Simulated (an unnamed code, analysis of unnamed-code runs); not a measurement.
## Migration in CsLi2Cl3 (Immm): V_Cl hop (3.8 Å), charge +1

Wanted: path and barrier of a jump of Cl in CsLi2Cl3 (Immm) at charge +1. The case: V_Cl hop (3.8 Å), in a cell of 72 host atoms with 1 Cl taken out.

Program: the unnamed code. Level of theory: plane-wave PAW DFT, PBEsol; nudged elastic band between two relaxed defect structures at fixed charge in a uniform background. Results are calculated unless marked as measured.

## 1. Set-up

The cell holds 71 atoms: 12 Cs, 24 Li and 35 Cl. Cell: a = 13.503 Å, b = 11.191 Å, c = 12.249 Å, α = 90.0°, β = 90.0°, γ = 66.3°. It derives from CsLi2Cl3 (space group Immm). Nearest the centre at fractional (0.708, 0.375, 0.615): Li58 at 1.60 Å, Cl69 at 1.90 Å, Cs51 at 2.95 Å, Cs27 at 2.95 Å, Cl64 at 3.23 Å, Cl40 at 3.23 Å, Li55 at 3.50 Å, Li31 at 3.50 Å. The cell carries charge +1.

The cell's shortest repeat is 11.2 Å.

## 2. Relaxation of the start point, charge +1

The ends come first: from an unrelaxed start the top is counted from too high an energy, and the barrier comes out too low. Small random displacements break the symmetry of the ideal sites, so that the defect can distort if it gains by it. The charge of +1 is set by the electron count, and a uniform background keeps the cell neutral.

qp1.start/input.yaml reads:

```yaml
crystal:
  lattice:
    - [13.50322694, 0.0, 0.0]
    - [4.50107565, 10.24633985, 0.0]
    - [0.0, 0.0, 12.2489163]
  atoms:
    - { symbol: Cs, position: [0.0, 0.0, 0.5] }
    - { symbol: Cs, position: [0.08333333, 0.25, 0.0] }
    - { symbol: Cs, position: [0.16666667, 0.5, 0.5] }
    - { symbol: Cs, position: [0.25, 0.75, 0.0] }
    - { symbol: Li, position: [0.0, 0.0, 0.80716509] }
    - { symbol: Li, position: [0.08333333, 0.25, 0.30716509] }
    - { symbol: Li, position: [0.16666667, 0.5, 0.80716509] }
    - { symbol: Li, position: [0.25, 0.75, 0.30716509] }
    - { symbol: Li, position: [0.0, 0.0, 0.19283491] }
    - { symbol: Li, position: [0.08333333, 0.25, 0.69283491] }
    - { symbol: Li, position: [0.16666667, 0.5, 0.19283491] }
    - { symbol: Li, position: [0.25, 0.75, 0.69283491] }
    - { symbol: Cl, position: [0.0, 0.5, 0.27206984] }
    - { symbol: Cl, position: [0.08333333, 0.75, 0.77206984] }
    - { symbol: Cl, position: [0.16666667, 0.0, 0.27206984] }
    - { symbol: Cl, position: [0.25, 0.25, 0.77206984] }
    - { symbol: Cl, position: [0.0, 0.5, 0.72793016] }
    - { symbol: Cl, position: [0.08333333, 0.75, 0.22793016] }
    - { symbol: Cl, position: [0.16666667, 0.0, 0.72793016] }
    - { symbol: Cl, position: [0.25, 0.25, 0.22793016] }
    - { symbol: Cl, position: [0.0, 0.0, 0.0] }
    - { symbol: Cl, position: [0.08333333, 0.25, 0.5] }
    - { symbol: Cl, position: [0.16666667, 0.5, 0.0] }
    - { symbol: Cl, position: [0.25, 0.75, 0.5] }
    - { symbol: Cs, position: [0.33333333, 0.0, 0.5] }
    - { symbol: Cs, position: [0.41666667, 0.25, 0.0] }
    - { symbol: Cs, position: [0.5, 0.5, 0.5] }
    - { symbol: Cs, position: [0.58333333, 0.75, 0.0] }
    - { symbol: Li, position: [0.33333333, 0.0, 0.80716509] }
    - { symbol: Li, position: [0.41666667, 0.25, 0.30716509] }
    - { symbol: Li, position: [0.5, 0.5, 0.80716509] }
    - { symbol: Li, position: [0.58333333, 0.75, 0.30716509] }
    - { symbol: Li, position: [0.33333333, 0.0, 0.19283491] }
    - { symbol: Li, position: [0.41666667, 0.25, 0.69283491] }
    - { symbol: Li, position: [0.5, 0.5, 0.19283491] }
    - { symbol: Li, position: [0.58333333, 0.75, 0.69283491] }
    - { symbol: Cl, position: [0.33333333, 0.5, 0.27206984] }
    - { symbol: Cl, position: [0.41666667, 0.75, 0.77206984] }
    - { symbol: Cl, position: [0.5, 0.0, 0.27206984] }
    - { symbol: Cl, position: [0.58333333, 0.25, 0.77206984] }
    - { symbol: Cl, position: [0.33333333, 0.5, 0.72793016] }
    - { symbol: Cl, position: [0.41666667, 0.75, 0.22793016] }
    - { symbol: Cl, position: [0.5, 0.0, 0.72793016] }
    - { symbol: Cl, position: [0.58333333, 0.25, 0.22793016] }
    - { symbol: Cl, position: [0.33333333, 0.0, 0.0] }
    - { symbol: Cl, position: [0.41666667, 0.25, 0.5] }
    - { symbol: Cl, position: [0.5, 0.5, 0.0] }
    - { symbol: Cl, position: [0.58333333, 0.75, 0.5] }
    - { symbol: Cs, position: [0.66666667, 0.0, 0.5] }
    - { symbol: Cs, position: [0.75, 0.25, 0.0] }
    - { symbol: Cs, position: [0.83333333, 0.5, 0.5] }
    - { symbol: Cs, position: [0.91666667, 0.75, 0.0] }
    - { symbol: Li, position: [0.66666667, 0.0, 0.80716509] }
    - { symbol: Li, position: [0.75, 0.25, 0.30716509] }
    - { symbol: Li, position: [0.83333333, 0.5, 0.80716509] }
    - { symbol: Li, position: [0.91666667, 0.75, 0.30716509] }
    - { symbol: Li, position: [0.66666667, 0.0, 0.19283491] }
    - { symbol: Li, position: [0.75, 0.25, 0.69283491] }
    - { symbol: Li, position: [0.83333333, 0.5, 0.19283491] }
    - { symbol: Li, position: [0.91666667, 0.75, 0.69283491] }
    - { symbol: Cl, position: [0.66666667, 0.5, 0.27206984] }
    - { symbol: Cl, position: [0.75, 0.75, 0.77206984] }
    - { symbol: Cl, position: [0.83333333, 0.0, 0.27206984] }
    - { symbol: Cl, position: [0.91666667, 0.25, 0.77206984] }
    - { symbol: Cl, position: [0.75, 0.75, 0.22793016] }
    - { symbol: Cl, position: [0.83333333, 0.0, 0.72793016] }
    - { symbol: Cl, position: [0.91666667, 0.25, 0.22793016] }
    - { symbol: Cl, position: [0.66666667, 0.0, 0.0] }
    - { symbol: Cl, position: [0.75, 0.25, 0.5] }
    - { symbol: Cl, position: [0.83333333, 0.5, 0.0] }
    - { symbol: Cl, position: [0.91666667, 0.75, 0.5] }
total_charge: 1
basis:
  ecutwfc: 420
  xc_grid: 2
hamiltonian:
  xc: pbesol
kpoints:
  mp_grid: { grid: [1, 1, 1], shift: [0.25, 0.25, 0.25] }
scf:
  occupations: { method: fixed }
  max_iter: 100
output:
  forces: true
relax:
  f_tol: 0.02
  max_steps: 70
  random_displacement: { amplitude: 0.03, seed: 3582 }
```

The run is started by

```bash
dft run input.yaml --threads 32 --pin off --max-ram 84787MiB --backend cuda --events-out ev --progress --plain --runs-dir out --max-vram 78GiB
```

Numbers of over 12 decimals in the logs are rounded to 6 here.

The program printed:

```text
[... repeated set-up lines and file paths are left out, and long positions are rounded to six places ...]
The last accepted step is kept in <dir> (removed where the run ends without a failure and the disk answers)
Engine: dft, aarch64-unknown-linux-gnu
Pseudopotentials: kind: paw
Pseudopotential: Cs, paw, valence charge 9, recommended cutoff 420 eV (normal), Cs.paw
Pseudopotential: Li, paw, valence charge 3, recommended cutoff 420 eV (normal), Li.paw
Pseudopotential: Cl, paw, valence charge 7, recommended cutoff 420 eV (normal), Cl.paw
Functional definition: PBEsol
  exchange = pbesol_x
  correlation = pbesol_c
[...]
Crystal: 71 atoms, lattice volume = 1694.744 Å³
Basis set: ecut = 420 eV, 33169 PW (Γ), exchange–correlation on 192×150×180 points (8 copies of the dense FFT grid, shifted against one another)
Bands: 283, of which v1, the nominal top of the filled ones, is band 212 counted from 1 (211 counted from 0)
Symmetry: 1 space group operations
k-points: 1
Non-local potential: Cs, projectors of the file, l = 0: 3, l = 1: 2, l = 2: 2, l = 3: 2
Non-local potential: Li, projectors of the file, l = 0: 3, l = 1: 2, l = 2: 1
Non-local potential: Cl, projectors of the file, l = 0: 2, l = 1: 2, l = 2: 2
PAW form: soft (Blöchl's): semilocal exchange-correlation on the pseudo side does not see the compensation charge
PAW frozen core: Cs, regenerated for the run's functional, and the local potential with it (the file was generated under x = pbe(κ = 0.804, μ = 0.219515), c = pbe(β = 0.066725))
PAW frozen core: Cl, regenerated for the run's functional, and the local potential with it (the file was generated under x = pbe(κ = 0.804, μ = 0.219515), c = pbe(β = 0.066725))
PAW one-centre angular grid: Cs, 194 points (default); XC on 64 Gauss nodes
PAW one-centre angular grid: Li, 110 points (default); XC on 64 Gauss nodes
PAW one-centre angular grid: Cl, 110 points (default); XC on 64 Gauss nodes
Initial density: superposition of atomic densities (neutral atoms scaled as one to the charged cell's electrons: chi_scale 0, normalization atom), corrected by the library's trained network
Initial wavefunctions: pseudopotential atomic-orbital guess
[...]
Functional: x = pbesol(κ = 0.804, μ = 0.123457), c = pbesol(β = 0.046)
SCF iter   1: F=—  HF=-109166.240450 eV  |F-HF|=—  |Δ(HF+E_count)|=         —  Δρ=2.44e-3  dr2=3.00e-1  ethr=1.77e-3  ⟨swp⟩=7.0  Hψ=835  notcnv=0  defer=68
preconditioner: auto → Resta (q_TF=auto, 2.166 Å⁻¹)  ε∞=2.9  [insulator: Δε(μ)=3.498 eV  Ē_g=12.250 eV  n_scr=302 (ndim 8)  ℏωp=16.9 eV  f_vac=0.006  ε∞_Penn≈2.9]
SCF iter   2: F=—  HF=-109166.173610 eV  |F-HF|=—  |Δ(HF+E_count)|=   6.68e-2  Δρ=1.22e-3  dr2=8.85e-2  ethr=7.08e-5  ⟨swp⟩=4.0  Hψ=471  notcnv=0  defer=69
SCF iter   3: F=—  HF=-109166.165117 eV  |F-HF|=—  |Δ(HF+E_count)|=   8.49e-3  Δρ=3.81e-4  dr2=1.00e-2  ethr=2.09e-5  ⟨swp⟩=4.0  Hψ=437  notcnv=0  defer=61
automatic band count: iteration 3 solves 275 bands in place of 283: the levels show a gap, and the empty bands left out lie too high to hold charge; the band table lists the bands solved (type scf.n_extra_bands for more)
[...]
SCF 1 converged in 7 iterations: F = -109166.174093 eV  dr2 = 2.38e-7
  greatest PAW one-centre occupation: 1.000 electrons in one spin orbital (limit 2), on the Li atom at site 6 (counted from 0), in its partial waves of l = 0
relax step   1: F+E_penalty+E_count = -109166.17409274 eV  Δ(F+E_penalty+E_count) = +0.000e0 eV  max|allowed force component| = 8.902e-1 eV/Å  Δτ_max = 0.0000 Å  (7 SCF iters, dr2 threshold 1.00e-5 eV, accepted)
[... the SCF cycles and remarks between the steps are left out from here to the last step ...]
relax step   2: F+E_penalty+E_count = -109167.02312769 eV  Δ(F+E_penalty+E_count) = -8.490e-1 eV  max|allowed force component| = 4.133e-1 eV/Å  Δτ_max = 0.1949 Å  (6 SCF iters, dr2 threshold 4.95e-5 eV, accepted)
relax step   3: F+E_penalty+E_count = -109167.30118769 eV  Δ(F+E_penalty+E_count) = -2.781e-1 eV  max|allowed force component| = 1.023e-1 eV/Å  Δτ_max = 0.1796 Å  (6 SCF iters, dr2 threshold 1.07e-5 eV, accepted)
relax step   4: F+E_penalty+E_count = -109167.32273428 eV  Δ(F+E_penalty+E_count) = -2.155e-2 eV  max|allowed force component| = 1.027e-1 eV/Å  Δτ_max = 0.2000 Å  (7 SCF iters, dr2 threshold 6.54e-7 eV, accepted)
relax step   5: F+E_penalty+E_count = -109167.35960778 eV  Δ(F+E_penalty+E_count) = -3.687e-2 eV  max|allowed force component| = 3.018e-2 eV/Å  Δτ_max = 0.0699 Å  (6 SCF iters, dr2 threshold 6.59e-7 eV, accepted)
relax step   6: F+E_penalty+E_count = -109167.36508001 eV  Δ(F+E_penalty+E_count) = -5.472e-3 eV  max|allowed force component| = 3.487e-2 eV/Å  Δτ_max = 0.1011 Å  (6 SCF iters, accepted)
relax step   7: F+E_penalty+E_count = -109167.37209636 eV  Δ(F+E_penalty+E_count) = -7.016e-3 eV  max|allowed force component| = 3.229e-2 eV/Å  Δτ_max = 0.1950 Å  (7 SCF iters, accepted)
relax step   8: F+E_penalty+E_count = -109167.37555343 eV  Δ(F+E_penalty+E_count) = -3.457e-3 eV  max|allowed force component| = 2.394e-2 eV/Å  Δτ_max = 0.0230 Å  (5 SCF iters, dr2 threshold 8.94e-7 eV, accepted)
[...]
relax step   9: F+E_penalty+E_count = -109167.37965253 eV  Δ(F+E_penalty+E_count) = -4.099e-3 eV  max|allowed force component| = 6.448e-3 eV/Å  Δτ_max = 0.0462 Å  (6 SCF iters, accepted)
[...]
- { symbol: Cl, position: [0.167437, -0.000928, 0.269622] }
    - { symbol: Cl, position: [0.252255, 0.247464, 0.776040] }
    - { symbol: Cl, position: [0.011151, 0.494953, 0.724825] }
    - { symbol: Cl, position: [0.082407, 0.751013, 0.227563] }
    - { symbol: Cl, position: [0.168744, -0.002088, 0.733881] }
    - { symbol: Cl, position: [0.249736, 0.250195, 0.229743] }
    - { symbol: Cl, position: [-0.002271, 0.003143, -0.001493] }
    - { symbol: Cl, position: [0.084339, 0.247158, 0.501469] }
    - { symbol: Cl, position: [0.165094, 0.501684, 0.001475] }
    - { symbol: Cl, position: [0.249486, 0.751534, 0.500212] }
    - { symbol: Cs, position: [0.332745, 0.000894, 0.494595] }
    - { symbol: Cs, position: [0.413772, 0.251975, 0.009075] }
    - { symbol: Cs, position: [0.496605, 0.501793, 0.497796] }
    - { symbol: Cs, position: [0.586161, 0.750148, 0.000330] }
    - { symbol: Li, position: [0.329380, 0.016747, 0.810028] }
    - { symbol: Li, position: [0.416244, 0.251003, 0.308444] }
    - { symbol: Li, position: [0.476310, 0.504195, 0.816278] }
    - { symbol: Li, position: [0.584265, 0.749231, 0.305606] }
    - { symbol: Li, position: [0.334882, -0.002387, 0.192233] }
    - { symbol: Li, position: [0.412649, 0.257499, 0.691045] }
    - { symbol: Li, position: [0.499612, 0.502238, 0.195162] }
    - { symbol: Li, position: [0.573971, 0.783439, 0.685142] }
    - { symbol: Cl, position: [0.332997, 0.500625, 0.272316] }
    - { symbol: Cl, position: [0.437651, 0.725221, 0.760104] }
    - { symbol: Cl, position: [0.500041, 0.000676, 0.270131] }
    - { symbol: Cl, position: [0.588875, 0.275840, 0.766862] }
    - { symbol: Cl, position: [0.326541, 0.499614, 0.725150] }
    - { symbol: Cl, position: [0.417445, 0.749593, 0.228085] }
    - { symbol: Cl, position: [0.504912, 0.008877, 0.731778] }
    - { symbol: Cl, position: [0.583113, 0.251097, 0.230502] }
    - { symbol: Cl, position: [0.336944, -0.003554, -0.001109] }
    - { symbol: Cl, position: [0.417575, 0.249326, 0.501009] }
    - { symbol: Cl, position: [0.498740, 0.501709, 0.002037] }
    - { symbol: Cl, position: [0.583568, 0.748630, 0.498931] }
    - { symbol: Cs, position: [0.667027, -0.000891, 0.490394] }
    - { symbol: Cs, position: [0.750699, 0.252730, 0.009529] }
    - { symbol: Cs, position: [0.836276, 0.499728, 0.501248] }
    - { symbol: Cs, position: [0.915013, 0.753353, 0.001630] }
    - { symbol: Li, position: [0.655305, 0.037302, 0.810797] }
    - { symbol: Li, position: [0.750238, 0.251162, 0.309239] }
    - { symbol: Li, position: [0.860045, 0.490856, 0.815731] }
    - { symbol: Li, position: [0.916813, 0.748799, 0.306811] }
    - { symbol: Li, position: [0.666182, 0.001910, 0.191215] }
    - { symbol: Li, position: [0.764314, 0.211854, 0.687643] }
    - { symbol: Li, position: [0.834564, 0.500208, 0.195626] }
    - { symbol: Li, position: [0.916057, 0.738316, 0.690475] }
    - { symbol: Cl, position: [0.667839, 0.499766, 0.273742] }
    - { symbol: Cl, position: [0.748851, 0.705376, 0.757362] }
    - { symbol: Cl, position: [0.832829, 0.001506, 0.270704] }
    - { symbol: Cl, position: [0.900303, 0.267303, 0.763728] }
    - { symbol: Cl, position: [0.749907, 0.751691, 0.225866] }
    - { symbol: Cl, position: [0.828774, -0.012461, 0.732250] }
    - { symbol: Cl, position: [0.917607, 0.249584, 0.230649] }
    - { symbol: Cl, position: [0.665011, 0.004737, -0.003080] }
    - { symbol: Cl, position: [0.748816, 0.252335, 0.503010] }
    - { symbol: Cl, position: [0.837555, 0.497962, 0.002599] }
    - { symbol: Cl, position: [0.916251, 0.750470, 0.499858] }
```

It took 5 s on 1 × NVIDIA GB200 with 32 threads of Arm Neoverse V2, shared host; peak memory 1.5 GiB.

The steps of the relaxation:

```csv
step,energy less that of the first step (eV),largest force component (eV/Å)
1,0.0000,0.8902
2,-0.8490,0.4133
3,-1.1271,0.1023
4,-1.1486,0.1027
5,-1.1855,0.0302
6,-1.1910,0.0349
7,-1.1980,0.0323
8,-1.2015,0.0239
9,-1.2056,0.0064
```

The atoms that moved most (Å, from the sites as typed, ahead of the random displacement, the mean shift of all atoms taken out):

```csv
atom,dx,dy,dz,length
Cl62,-0.220,-0.458,-0.181,0.539
Li58,0.018,-0.392,-0.064,0.397
Li53,0.011,0.381,0.044,0.384
Li36,0.021,0.342,-0.095,0.355
Li55,0.316,-0.095,0.104,0.346
Cl38,0.168,-0.255,-0.147,0.339
Cl40,0.188,0.264,-0.064,0.330
Li31,-0.304,0.042,0.111,0.327
```

Neighbours of Cl69 at the end:

```
atom  distance (Å)
Li58         2.299
Li54         2.374
Cs51         3.419
Cs27         3.428
Cs49         3.434
 Cs1         3.453
Cl61         3.783
Cl64         3.832
Cl63         3.834
Cl40         3.837
```

This step gave:

```yaml
free_energy: -109167.3797 eV
r_m_s_move_of_the_farther_half_of_the_atoms: 0.05578 Å
largest_move_from_the_ideal_geometry_of_this_structure_a_common_shift_of_the_far_atoms_taken_out: 0.5282 Å
```

The relaxation gained 1.206 eV and ended with a largest force component of 0.0064 eV/Å.

(Continued in part 2 of 3.)

[Logs are printed without paths, hosts, clocks, repeated set-up lines and the standing remarks that a program may print on its own settings, such as how far it seeks lower states.]

[Hosts, paths, dates, database ids (printed as entryN), source tags and the programs' standing remarks are cut or masked in the printed files.]
